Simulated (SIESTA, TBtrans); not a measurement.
# 1 layer of Cu in W(110), on the host's in-plane sites (relaxed at zero bias, lead layers held): electron transport, first of a series, part 2 of 3

How does the conductance change along a series of junctions, the first being 1 layer of Cu in W(110), on the host's in-plane sites (relaxed at zero bias, lead layers held)? The current runs along the third cell vector; the first and last atoms are layers of the leads.

SIESTA 5.4.2 and TBtrans 5.4.2; PBE, numerical atomic orbitals (DZP), PseudoDojo norm-conserving files converted to PSML; Green functions with half-infinite leads (the session's first sound run).

So far. Step 2 (Relaxation with the leads held): The path lists 12 of the run's 13 geometries; the energy of the last one is missing from the table. From the first geometry to the last the energy changes by -0.187 eV. Step 3 (One principal layer of the lead): SIESTA lists orbital radii in bohr. The longest on the lead's atoms, 6.68 bohr, is 3.54 Å, so two such orbitals overlap up to 7.07 Å; the nearest atoms of layers two apart are 11.35 Å apart.

In doubt: a PseudoDojo file used here is known to give poor structures and forces, which bears on pressures, cells, forces and phonons.

### 4. The junction at zero bias, case layers 1

This step: PBE, numerical atomic orbitals (DZP), PseudoDojo norm-conserving files converted to PSML; periodic run of the junction (SIESTA 5.4.2).

System of this step: 1 layer of Cu in W(110), on the host's in-plane sites as built, then relaxed. The cell holds 14 atoms: 13 W and 1 Cu. Its edges and angles: a = 3.180 Å, b = 2.754 Å, c = 30.918 Å, α = 90.0°, β = 90.0°, γ = 54.7°. Regions: left electrode layer, 4 atoms (4 W); scattering region, 6 atoms (5 W and 1 Cu); right electrode layer, 4 atoms (4 W). The structure's axis is c.

The junction runs as a periodic cell, and its Hamiltonian is saved for the transmission.

Contents of DEV.fdf:

```
SystemLabel DEV
NumberOfAtoms 14
NumberOfSpecies 2
%block ChemicalSpeciesLabel
  1 74 W
  2 29 Cu
%endblock ChemicalSpeciesLabel
LatticeConstant 1.0 Ang
%block LatticeVectors
  3.180000 0.000000 0.000000
  1.590000 2.248600 0.000000
  0.000000 0.000000 30.917978
%endblock LatticeVectors
AtomicCoordinatesFormat Ang
%block AtomicCoordinatesAndAtomicSpecies
  0.000000 0.000000 1.124300 1
  1.590000 0.000000 3.372899 1
  0.000000 0.000000 5.621499 1
  1.590000 0.000000 7.870098 1
  -0.000000 0.000000 10.081108 1
  1.590000 0.000000 12.257432 1
  -0.000000 -0.000000 14.348581 2
  1.590000 0.000000 16.437244 1
  -0.000000 -0.000000 18.617338 1
  1.590000 0.000000 20.833052 1
  0.000000 0.000000 23.047880 1
  1.590000 0.000000 25.296479 1
  0.000000 0.000000 27.545079 1
  1.590000 0.000000 29.793678 1
%endblock AtomicCoordinatesAndAtomicSpecies
XC.Functional GGA
XC.Authors PBE
PAO.BasisSize DZP
PAO.EnergyShift 0.01 Ry
PAO.SplitNorm 0.15
Mesh.Cutoff 300 Ry
ElectronicTemperature 300 K
Spin non-polarized
MaxSCFIterations 200
SCF.MustConverge true
SCF.DM.Tolerance 0.0001
SCF.H.Tolerance 0.001 eV
SCF.Mixer.Method Pulay
SCF.Mixer.Weight 0.05
SCF.Mixer.History 10
WriteMullikenPop 1
%block kgrid.MonkhorstPack
  8 0 0 0.0
  0 10 0 0.0
  0 0 2 0.0
%endblock kgrid.MonkhorstPack
%block TS.Elecs
  Left
  Right
%endblock TS.Elecs
%block TS.Elec.Left
  HS ELEC.TSHS
  DM-init bulk
  chemical-potential Left
  semi-inf-direction -A3
  electrode-position 1
  bulk true
  Eta 0.0001 eV
  Out-of-core true
  tbt.Out-of-core false
%endblock TS.Elec.Left
%block TS.Elec.Right
  HS ELEC.TSHS
  DM-init bulk
  chemical-potential Right
  semi-inf-direction +A3
  electrode-position end -1
  bulk true
  Eta 0.0001 eV
  Out-of-core true
  tbt.Out-of-core false
%endblock TS.Elec.Right
%block TS.ChemPots
  Left
  Right
%endblock TS.ChemPots
%block TS.ChemPot.Left
  mu V/2
  contour.eq
    begin
      C-Left
      T-Left
    end
%endblock TS.ChemPot.Left
%block TS.Contour.C-Left
  part circle
  from -130.0 eV + V/2 to -10 kT + V/2
  points 40
  method g-legendre
%endblock TS.Contour.C-Left
%block TS.Contour.T-Left
  part tail
  from prev to inf
  points 10
  method g-fermi
%endblock TS.Contour.T-Left
%block TS.ChemPot.Right
  mu -V/2
  contour.eq
    begin
      C-Right
      T-Right
    end
%endblock TS.ChemPot.Right
%block TS.Contour.C-Right
  part circle
  from -130.0 eV - V/2 to -10 kT - V/2
  points 40
  method g-legendre
%endblock TS.Contour.C-Right
%block TS.Contour.T-Right
  part tail
  from prev to inf
  points 10
  method g-fermi
%endblock TS.Contour.T-Right
TS.Elecs.Neglect.Principal true
TS.Contours.Eq.Pole 2.5 eV
%block TS.Contours.nEq
  neq
%endblock TS.Contours.nEq
%block TS.Contour.nEq.neq
  part line
  from -|V|/2 - 5 kT to |V|/2 + 5 kT
  delta 0.02 eV
  method mid-rule
%endblock TS.Contour.nEq.neq
Diag.ParallelOverK true
SaveElectrostaticPotential true
DM.UseSaveDM true
SolutionMethod diagon
TS.HS.Save true
```

Launch:

```sh
$ OMP_NUM_THREADS=1 mpirun -n 4 siesta DEV.fdf > s0.scf0.out
```

The program printed:

```text
[set-up: chosen lines alone; mixer, timer, moment and ruler lines and repeats of a warning are left out throughout]
                           *  WELCOME TO SIESTA  *
reinit: Reading from file DEV.fdf
reinit: System Label: DEV
Semicore shell(s) with  8 electrons included in the valence for W
Semicore shell(s) with  8 electrons included in the valence for Cu
# WARNING: This information might be incomplete!
siesta: System type = bulk
initatomlists: Number of atoms, orbitals, and projectors:     14   266   434
redata: Spin configuration                          = none
redata: Mesh Cutoff                                 =   300.0000 Ry
redata: Max. number of SCF Iter                     =      200
Total number of electrons:   201.000000
siesta: k-grid: Number of k-points = 93
Attempting to read DM from file... Failed...
InitMesh: MESH = 32 x 30 x 360 = 345600
InitMesh: Mesh cutoff (required, used) =   300.000   374.701 Ry
[...]
iscf     Eharris(eV)        E_KS(eV)     FreeEng(eV)     dDmax    Ef(eV) dHmax(eV)
   scf:    1   -24946.955943   -29651.621041   -29651.640629  1.891381 -1.007493600.895671
   scf:    2   176342.769317    31387.707268    31387.684769 33.223796 -0.840494**********
   scf:    3   -39651.386525   -30830.008077   -30830.031766 30.910432 -1.869719316.443148
   scf:    4   -32238.117818   -31810.811737   -31810.821142  1.897974 -2.074674135.839464
   scf:    5   -31989.864984   -31914.980483   -31914.990233  0.399974 -2.008941 80.234919
   scf:    6   -31948.674480   -31934.293102   -31934.300646  0.107453 -2.005620 65.744609
   scf:    7   -31986.095252   -31970.240920   -31970.251398  0.312937 -2.035708 19.330841
   scf:    8   -31948.033948   -31968.644444   -31968.658720  0.412986 -2.193259 32.556748
   scf:    9   -31956.327120   -31973.858906   -31973.871074  0.252254 -2.479985 19.749833
   scf:   10   -31980.122300   -31978.204955   -31978.221346  0.207420 -2.642164  6.378925
   scf:   11   -31971.939819   -31977.078531   -31977.095518  0.067579 -2.709692 13.719562
   scf:   12   -31979.234703   -31978.802339   -31978.819284  0.041030 -2.764504  3.240366
   scf:   13   -31976.694050   -31978.058299   -31978.075287  0.021817 -2.748241 10.171673
   scf:   14   -31975.866327   -31978.433612   -31978.449858  0.028407 -2.791579  8.290398
   scf:   15   -31978.734016   -31978.655648   -31978.672223  0.036749 -2.805909  6.767133
   scf:   16   -31979.136972   -31978.942847   -31978.959862  0.008381 -2.807885  3.925637
   scf:   17   -31979.044061   -31979.076690   -31979.094026  0.007971 -2.803957  0.440216
   scf:   18   -31979.078681   -31979.078507   -31979.095830  0.001424 -2.804601  0.042252
   scf:   19   -31979.079089   -31979.078831   -31979.096149  0.003757 -2.805979  0.026913
   scf:   20   -31979.079054   -31979.078952   -31979.096256  0.002081 -2.806229  0.025414
   scf:   21   -31979.079111   -31979.079039   -31979.096333  0.002080 -2.806963  0.012640
   scf:   22   -31979.079086   -31979.079064   -31979.096351  0.000988 -2.807413  0.011202
   scf:   23   -31979.079089   -31979.079077   -31979.096360  0.000671 -2.807942  0.006167
   scf:   24   -31979.079098   -31979.079088   -31979.096370  0.000682 -2.809313  0.005646
   scf:   25   -31979.079093   -31979.079091   -31979.096373  0.000249 -2.809832  0.003555
   scf:   26   -31979.079093   -31979.079092   -31979.096375  0.000143 -2.810058  0.001104
   scf:   27   -31979.079095   -31979.079094   -31979.096375  0.000089 -2.810093  0.000920
SCF Convergence by DM+H criterion
max |DM_out - DM_in|         :     0.0000885749
max |H_out - H_in|      (eV) :     0.0009202835
SCF cycle converged after 27 iterations
[...]
siesta: E_KS(eV) =           -31979.0791
[...]
Max    0.417093    constrained
[...]
siesta: Final energy (eV):
siesta:  Band Struct. =   -6453.247713
siesta:       Kinetic =    9525.910101
siesta:       Hartree =    6189.059146
siesta:         Edftu =       0.000000
siesta:       Eso     =       0.000000
siesta:    Ext. field =       0.000000
siesta:         Exch. =   -6061.997895
siesta:         Corr. =    -428.647767
siesta:     Bulk bias =       0.000000
siesta:   Exch.-corr. =   -6490.645662
siesta:  Ion-electron =  -23672.337344
siesta:       Ion-ion =  -17531.065334
siesta:       Ekinion =       0.000000
siesta: D3 dispersion =       0.000000
siesta:         Total =  -31979.079094
siesta:         Fermi =      -2.810093
siesta: Atomic forces (eV/Ang):
siesta:      1   -0.000000   -0.000000    0.012206
siesta:      2    0.000000    0.000000   -0.049532
siesta:      3   -0.000000    0.000000    0.011821
siesta:      4    0.000000   -0.000000   -0.387119
siesta:      5   -0.000000   -0.000000   -0.033680
siesta:      6    0.000000   -0.000000    0.417093
siesta:      7   -0.000000    0.000000   -0.010968
siesta:      8    0.000000   -0.000000   -0.376413
siesta:      9   -0.000000   -0.000000    0.029557
siesta:     10    0.000000   -0.000000    0.023079
siesta:     11   -0.000000   -0.000000    0.301154
siesta:     12    0.000000    0.000000    0.067388
siesta:     13    0.000000   -0.000000   -0.009468
siesta:     14    0.000000   -0.000000    0.000177
siesta: ----------------------------------------
siesta:    Tot   -0.000000   -0.000000   -0.004704
[...]
WARNING: BASIS_ENTHALPY and BASIS_HARRIS_ENTHALPY files are deprecated. They will be removed in future releases.
[...]
Mulliken Atomic Populations:
Atom #   charge [q] valence [e]  Species
     1     0.001076   13.998924  W
     2    -0.000847   14.000847  W
     3     0.001569   13.998431  W
     4    -0.004570   14.004570  W
     5     0.001135   13.998865  W
     6     0.146617   13.853383  W
     7    -0.287942   19.287942  Cu
     8     0.145875   13.854125  W
     9     0.000495   13.999505  W
    10    -0.004519   14.004519  W
    11     0.001725   13.998275  W
    12    -0.001157   14.001157  W
    13     0.001428   13.998572  W
    14    -0.000886   14.000886  W
--------------------
 Total    -0.000000
[...]
Job completed
Job completed
```

It took 87 s on 4 MPI ranks of Arm Neoverse V1, shared host; peak memory 1.1 GiB.

Numbers from this step:

- free energy: -31979.0964 eV
- Fermi energy: -2.810 eV
- orbitals: 266
- lead step: -0.01425 eV

This run is periodic; the leads' self-energies come in only at the next step. Counted from each run's Fermi level, the end layer's on-site energies lie 0.014 eV from those of the bulk electrode, a small step on average. The largest force on an atom between the electrode layers is 0.42 eV/Å.

### 5. T(E) at 0 V, 14 atoms, case layers 1

This step: PBE, numerical atomic orbitals (DZP), PseudoDojo norm-conserving files converted to PSML; Hamiltonian of the periodic cell between leads' self-energies (TBtrans 5.4.2).

T(E) comes from the Green function of the saved Hamiltonian with both leads attached, energy by energy.

Contents of TBT.fdf:

```
TS.Voltage 0 eV
TBT.HS DEV.TSHS
%block TBT.k
  16 0 0 0.0
  0 18 0 0.0
  0 0 1 0.0
%endblock TBT.k
%block TBT.Contour.line
  from -1.02 eV to 1.02 eV
  delta 0.04 eV
  method mid-rule
%endblock TBT.Contour.line
TBT.T.Bulk true
TBT.DOS.Gf true
TBT.T.Eig 0
TBT.Elecs.Eta 0.0001 eV
%include DEV.fdf
```

Launch:

```sh
$ OMP_NUM_THREADS=1 mpirun -n 4 tbtrans TBT.fdf > s0.tbt0.out
```

The program printed:

```text
[set-up: chosen lines alone; mixer, timer, moment and ruler lines and repeats of a warning are left out throughout]
                           *  WELCOME TO TBtrans  *
reinit: Reading from file TBT.fdf
reinit: System Label: DEV
tbt: Number of transport k-points = 146
tbt: Electronic temperature (reference)             =  300.0000 K
tbt: No applied bias
tbt:           >> Electrodes <<
tbt: >> Left
tbt:   Chemical shift                               =    0.000000 eV
tbt:   Electronic temperature                       =  300.000000 K
tbt:   Electrode self-energy imaginary Eta          =  0.1000E-03 eV
tbt: >> Right
tbt:   Chemical shift                               =    0.000000 eV
tbt:   Electronic temperature                       =  300.000000 K
tbt:   Electrode self-energy imaginary Eta          =  0.1000E-03 eV
ts:              >> TBtrans contour <<
 Left principal cell is perfect!
 Right principal cell is perfect!
Region (6): [A]-device
  [ 5 -- 10 ]
  [ 1 -- 4 ]
  [ 5 -- 8 ]
  [ 11 -- 14 ]
  [ 7 -- 10 ]
Region (2): [TRI] device region
tbt: [memory] sum of electrode and sparse: 9.507 MB
tbt: Estimated file size of DEV.TBT.nc: 7.651 MB
[...]
Currents (ensure entire Fermi function window):
Left -> Right, V [V] / I [A]:  0.00000     V /  0.00000     A
Left -> Right, V [V] / P [W]:  0.00000     V /  0.00000     W
```

The job ended after 83 s (4 MPI ranks; peak memory 0.2 GiB).

This step gave:

| Quantity | Value |
| --- | --- |
| transmission at the Fermi level | 0.3723 |
| open channels of the lead | 0.8950 |
| conductance | 0.3677 G₀ |
| conductance per area | 3.98e14 S/m² |

One spin. Table of transmission by energy, zero at the Fermi level:

```tsv
energy (eV)	transmission
-1.000	0.371
-0.920	0.349
-0.880	0.356
-0.800	0.347
-0.720	0.332
-0.640	0.319
-0.600	0.308
-0.520	0.310
-0.440	0.314
-0.360	0.315
-0.320	0.316
-0.240	0.338
-0.160	0.345
-0.120	0.351
-0.040	0.369
0.000	0.372
0.040	0.363
0.120	0.353
0.160	0.346
0.240	0.344
0.320	0.361
0.360	0.376
0.440	0.409
0.520	0.398
0.560	0.415
0.600	0.410
0.640	0.401
0.720	0.407
0.800	0.438
0.880	0.463
0.920	0.484
1.000	0.492
```

At the mean Fermi level; k in fractions of b1, b2. Transmission by k, the first 40 of 146 rows:

```tsv
k1	k2	weight	t
-0.4375	2.42e-17	0.006944	0.9929
-0.375	1.70e-17	0.006944	1.87e-10
-0.3125	-1.02e-17	0.006944	3.99e-11
-0.25	-8.33e-19	0.006944	5.30e-11
-0.1875	8.49e-18	0.006944	0.163
-0.125	-4.16e-19	0.006944	0.7345
-0.0625	-2.08e-19	0.006944	1.053
0	0	0.003472	1.052
0.5	1.67e-18	0.003472	1.141
-0.4375	0.05556	0.006944	1.201
-0.375	0.05556	0.006944	1.90e-8
-0.3125	0.05556	0.006944	5.73e-10
-0.25	0.05556	0.006944	4.04e-9
-0.1875	0.05556	0.006944	1.50e-10
-0.125	0.05556	0.006944	0.8533
-0.0625	0.05556	0.006944	0.2717
0	0.05556	0.006944	0.08693
0.0625	0.05556	0.006944	1.077
0.125	0.05556	0.006944	0.03579
0.1875	0.05556	0.006944	0.9658
0.25	0.05556	0.006944	0.01136
0.3125	0.05556	0.006944	9.85e-11
0.375	0.05556	0.006944	1.27e-11
0.4375	0.05556	0.006944	1.25e-9
0.5	0.05556	0.006944	1.14
-0.4375	0.1111	0.006944	1.13e-9
-0.375	0.1111	0.006944	2.51e-10
-0.3125	0.1111	0.006944	2.70e-10
-0.25	0.1111	0.006944	3.05e-10
-0.1875	0.1111	0.006944	7.47e-10
-0.125	0.1111	0.006944	0.06971
-0.0625	0.1111	0.006944	0.7169
0	0.1111	0.006944	0.1489
0.0625	0.1111	0.006944	0.2832
0.125	0.1111	0.006944	0.792
0.1875	0.1111	0.006944	0.9387
0.25	0.1111	0.006944	0.9948
0.3125	0.1111	0.006944	5.32e-4
0.375	0.1111	0.006944	0.1116
0.4375	0.1111	0.006944	0.8657
```

Mulliken DOS an atom, one spin over height of the atomic layer and energy from the Fermi level.

Values in states/eV, 22 rows by 6 columns, each cell a mean:
```
0.41 0.44 0.15 0.44 0.40 0.43
0.42 0.45 0.19 0.46 0.41 0.45
0.35 0.38 0.12 0.39 0.34 0.40
0.31 0.36 0.12 0.35 0.31 0.38
0.34 0.42 0.14 0.41 0.32 0.40
0.29 0.35 0.13 0.35 0.29 0.38
0.25 0.31 0.13 0.32 0.24 0.33
0.22 0.28 0.11 0.27 0.21 0.26
0.19 0.25 0.11 0.25 0.19 0.21
0.19 0.23 0.11 0.23 0.19 0.22
0.20 0.29 0.16 0.29 0.20 0.23
0.21 0.38 0.21 0.38 0.21 0.24
0.18 0.30 0.17 0.29 0.17 0.20
0.15 0.22 0.12 0.22 0.14 0.16
0.14 0.21 0.13 0.21 0.13 0.14
0.22 0.45 0.24 0.44 0.21 0.16
0.32 0.95 0.23 0.87 0.30 0.17
0.14 0.20 0.15 0.20 0.14 0.16
0.16 0.21 0.15 0.21 0.18 0.21
0.18 0.23 0.16 0.23 0.17 0.19
0.19 0.38 0.35 0.38 0.18 0.17
1.02 1.18 0.46 1.57 1.20 0.41
```
Columns: height of the atomic layer (Å) from 10.1 to 20.8; rows upwards: energy from the Fermi level (eV) from -1 to 1.

One spin. Open channels of the lead against energy, zero at the Fermi level:

```tsv
energy (eV)	open channels of the lead
-1.000	0.812
-0.960	0.826
-0.880	0.868
-0.840	0.840
-0.800	0.847
-0.720	0.805
-0.680	0.798
-0.640	0.777
-0.560	0.777
-0.520	0.722
-0.440	0.708
-0.400	0.687
-0.360	0.715
-0.280	0.694
-0.240	0.743
-0.200	0.763
-0.120	0.840
-0.080	0.847
-0.040	0.874
0.000	0.895
0.040	0.923
0.080	0.943
0.120	0.951
0.200	0.958
0.240	0.965
0.280	0.999
0.360	1.09
0.400	1.22
0.440	1.32
0.520	1.29
0.560	1.33
0.640	1.35
0.680	1.37
0.720	1.42
0.800	1.48
0.840	1.51
0.880	1.53
0.960	1.56
1.000	1.58
```

One spin; device region. Density of states, device against energy, zero at the Fermi level; read off at these points:

```tsv
energy (eV)	density of states, device (states/eV)
-1.000	11.7
-0.920	1.15
-0.880	2.35
-0.800	1.17
-0.720	1.23
-0.640	1.08
-0.600	0.839
-0.520	0.827
-0.480	5.79
-0.440	0.848
-0.400	2.42
-0.360	0.872
-0.320	1.03
-0.240	1.06
-0.160	1.36
-0.120	1.18
-0.040	1.38
0.000	1.52
0.040	1.13
0.120	1.11
0.160	1.15
0.240	1.20
0.320	1.32
0.360	1.46
0.440	1.64
0.520	1.77
0.560	2.17
0.600	1.93
0.640	2.08
0.720	1.81
0.800	1.99
0.880	2.19
0.920	3.00
1.000	2.14
```

The conductance is 0.368 G0. By hand: With G0 = 2e²/h = 77.48 µS, G = 0.368 × 77.48 µS = 28.5 µS, a resistance of 35.1 kΩ a cell. Per area that is a resistance of 0.00251 Ω µm², or 1.48 fΩ m² once the contact resistance of the lead's 0.8964 channels (thermal mean) is taken off.

### 6. The junction at zero bias, case layers 2

This step: PBE, numerical atomic orbitals (DZP), PseudoDojo norm-conserving files converted to PSML; periodic run of the junction (SIESTA 5.4.2).

System of this step: 2 layers of Cu in W(110), on the host's in-plane sites as built, then relaxed. The cell holds 14 atoms: 12 W and 2 Cu. Cell: a = 3.180 Å, b = 2.754 Å, c = 30.356 Å, α = 90.0°, β = 90.0°, γ = 54.7°. Regions: left electrode layer, 4 atoms (4 W); scattering region, 6 atoms (4 W and 2 Cu); right electrode layer, 4 atoms (4 W). The structure's axis is c.

Changed here: layers 2.

DEV.fdf, as its differences from that of step 4:

```diff
@@ -11,3 +11,3 @@
   1.590000 2.248600 0.000000
-  0.000000 0.000000 30.917978
+  0.000000 0.000000 30.355562
 %endblock LatticeVectors
@@ -19,12 +19,12 @@
   1.590000 0.000000 7.870098 1
-  -0.000000 0.000000 10.081108 1
-  1.590000 0.000000 12.257432 1
-  -0.000000 -0.000000 14.348581 2
-  1.590000 0.000000 16.437244 1
-  -0.000000 -0.000000 18.617338 1
-  1.590000 0.000000 20.833052 1
-  0.000000 0.000000 23.047880 1
-  1.590000 0.000000 25.296479 1
-  0.000000 0.000000 27.545079 1
-  1.590000 0.000000 29.793678 1
+  0.000000 0.000000 10.074853 1
+  1.590000 0.000000 12.252271 1
+  -0.000000 0.000000 14.284731 2
+  1.590000 0.000000 16.070820 2
+  0.000000 0.000000 18.103261 1
+  1.590000 -0.000000 20.280862 1
+  0.000000 0.000000 22.485464 1
+  1.590000 0.000000 24.734063 1
+  0.000000 0.000000 26.982663 1
+  1.590000 0.000000 29.231263 1
 %endblock AtomicCoordinatesAndAtomicSpecies
```

Launch:

```sh
$ OMP_NUM_THREADS=1 mpirun -n 4 siesta DEV.fdf > s1.scf0.out
```

The program printed:

```text
[...]
initatomlists: Number of atoms, orbitals, and projectors:     14   266   420
siesta: k-grid: Number of k-points = 93
Attempting to read DM from file... Failed...
InitMesh: MESH = 32 x 30 x 324 = 311040
[...]
iscf     Eharris(eV)        E_KS(eV)     FreeEng(eV)     dDmax    Ef(eV) dHmax(eV)
[...]
scf:   39   -35074.092674   -35074.092675   -35074.106959  0.000096 -2.716883  0.002631
   scf:   40   -35074.092671   -35074.092673   -35074.106960  0.000072 -2.717085  0.002260
   scf:   41   -35074.092672   -35074.092673   -35074.106961  0.000066 -2.717192  0.001320
   scf:   42   -35074.092669   -35074.092671   -35074.106961  0.000057 -2.717373  0.000708
[...]
SCF Convergence by DM+H criterion
max |DM_out - DM_in|         :     0.0000573006
max |H_out - H_in|      (eV) :     0.0007084097
SCF cycle converged after 42 iterations
siesta:         Total =  -35074.092671
siesta:         Fermi =      -2.717373
Job completed
```

It took 2.1 min on 4 MPI ranks; peak memory 1 GiB.

This step gave:

```yaml
free_energy: -35074.1070 eV
fermi_energy: -2.717 eV
lead_step: -0.007349 eV
```

Counted from each run's Fermi level, the end layer's on-site energies lie 0.0073 eV from those of the bulk electrode, a small step on average.

(Continued in part 3 of 3.)

[Logs are printed without paths, hosts, clocks, repeated set-up lines and the standing remarks that a program may print on its own settings, such as how far it seeks lower states.]

[Hosts, paths, dates, database ids (printed as entryN), source tags and the programs' standing remarks are cut or masked in the printed files.]

[The hand estimate by Mott's formula is printed only where it lies within 25 % of the full integral.]
